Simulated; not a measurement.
## TaInS3 (model cell, started as cubic perovskite with Ta in the octahedra), mode at q = (-0.5, -0.5, -0.5) of 95.2i cm⁻¹, pattern of space group no. 74: energy from the parent against largest atomic shift, fitted and tested on a withheld row

System: TaInS3 (model cell, started as cubic perovskite with Ta in the octahedra), mode at q = (-0.5, -0.5, -0.5) of 95.2i cm⁻¹, pattern of space group no. 74, 2 In, 2 Ta and 6 S in the cell. Cell as run: a = 6.870, b = 6.870, c = 6.870 Å, angles 90.0, 60.0, 60.0°, 10 atoms. From the study “TaInS3 (model cell, started as cubic perovskite with Ta in the octahedra): a soft mode frozen in”.

Method: DFT PBE, scalar-relativistic, plane waves, PAW; PAW set soft_1. Settings shared by all rows: cutoff 420 eV, 8×8×8 k-mesh, Methfessel-Paxton occupations, smearing width 0.2 eV. Each path keeps the symmetry of its pattern, so a lower phase may lie along a pattern not tried. Spin-orbit coupling is left out, which can matter for the heavy elements here. The starting cell was built on a prototype and not taken from a measurement, so the phase need not exist.

The table, with one value held back:

```tsv
largest atomic shift (Å)	energy from the parent (meV/atom)
0	0.00
0.04	?
0.08	-1.41
0.14	-4.29
0.22	-10.30
0.32	-19.99
0.45	-32.37
0.6	-39.47
```

Q: What energy from the parent should the row at largest atomic shift = 0.04 Å hold? Fit a suitable law to the other rows.

**Law.** Measured from the parent, where it is zero, the energy is expanded in even powers of the amplitude, as for a mode whose two signs are alike. In symbols, E = c2 u² + c4 u⁴ + c6 u⁶, with energy from the parent in meV/atom.

**Fit.** Least squares on 6 rows gives c2 = -231.311, c4 = 370.278 and c6 = -89.6433.

```tsv
largest atomic shift (Å)	computed	fit	computed − fit
0.08	-1.41	-1.465	0.055
0.14	-4.29	-4.392	0.102
0.22	-10.30	-10.338	0.038
0.32	-19.99	-19.900	-0.090
0.45	-32.37	-32.401	0.031
0.6	-39.47	-39.466	-0.004
```

The quadratic term is negative, so the parent is unstable along this mode; the fit's minimum lies at u = 0.599 Å, 39.5 meV/atom down.

**Prediction.** At largest atomic shift = 0.04 Å the law predicts -0.369 meV/atom. The computed value is -0.35 meV/atom, 0.019 above the prediction. The row lies between zero, where the law vanishes, and the first fitted row, so this is an interpolation. The miss is smaller than the rms residual of the fit, 0.063.

Wall times in the study that this comes from, which may hold more runs than are used here (PBE, TaInS3, cutoff 420 eV), all on 4 threads of Arm Neoverse V1, shared host:

| run | atoms | k-mesh | q-mesh | runs | wall time |
| --- | --- | --- | --- | --- | --- |
| SCF | 5 | 4×4×4 | – | 1 | 1.3 s |
| cell relaxation | 5 | 8×8×8 | – | 2 | 6.2 s each |
| DFPT phonons | 5 | 8×8×8 | – | 1 | 48 s |
| DFPT phonons | 5 | 8×8×8 | 2×2×2 | 1 | 3.8 min |
| SCF | 10 | 8×8×8 | – | 37 | 5 to 23 s each |
| cell relaxation | 10 | 8×8×8 | – | 9 | 23 s to 2.2 min each |
| DFPT phonons | 10 | 8×8×8 | – | 4 | 15 to 18 min each |
| cell relaxation | 10 | 9×9×9 | – | 1 | 58 s |
| DFPT phonons | 10 | 9×9×9 | – | 1 | 17 min |

[Logs are printed without paths, hosts, clocks, repeated set-up lines and the standing remarks that a program may print on its own settings, such as how far it seeks lower states.]

[Hosts, paths, dates, database ids (printed as entryN), source tags and the programs' standing remarks are cut or masked in the printed files.]
